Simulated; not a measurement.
Records of electronic-structure calculations.

```
The 1T-SrClBr monolayer between two gates
1.0
     4.36468    0.00000    0.00000
    -2.18234    3.77993    0.00000
     0.00000    0.00000   36.52048
Br Sr Cl
1 1 1
Direct
  0.66667 0.33333 0.46002
  0.00000 0.00000 0.50356
  0.33333 0.66667 0.53998
# method: plane-wave DFT, LDA, built-in PAW (and 1 further level or step)
# program: unnamed code
# settings of one run: cutoff 420 eV, 30×30×1 k-mesh, smearing width 0.05 eV, 1 layers, stack 1T-SrClBr monolayer, gates two, alike, added electrons 0, distance from the layer to a gate 5 Å
# cost: 10 runs, 7.8 min in all on 4 threads of Arm Neoverse V1, shared host (the runs of this entry)
# notes: The program’s warnings: xc potential rough in thin density. Spin-orbit coupling is left out.
# gap with uncharged gates: 5.30 eV
# gate voltage at 10×10¹³ holes per cm²: -6.49 V
# Fermi level shift at 10×10¹³ holes per cm²: -2.73 eV
# gate voltage at 10×10¹³ electrons per cm²: +6.12 V
# Fermi level shift at 10×10¹³ electrons per cm²: +2.76 eV
# total capacitance near 6.5×10¹³ holes per cm²: 4.11 µF/cm²
# mean quantum capacitance near 6.5×10¹³ holes per cm²: 138 µF/cm²
```

[Logs are printed without paths, hosts, clocks, repeated set-up lines and the standing remarks that a program may print on its own settings, such as how far it seeks lower states.]

[Hosts, paths, dates, database ids (printed as entryN), source tags and the programs' standing remarks are cut or masked in the printed files.]

[Maps of the electrostatic potential energy from the program leave out the sawtooth potential of an applied field or a dipole correction, so their vacuum need not be flat; planar profiles and work functions include it.]
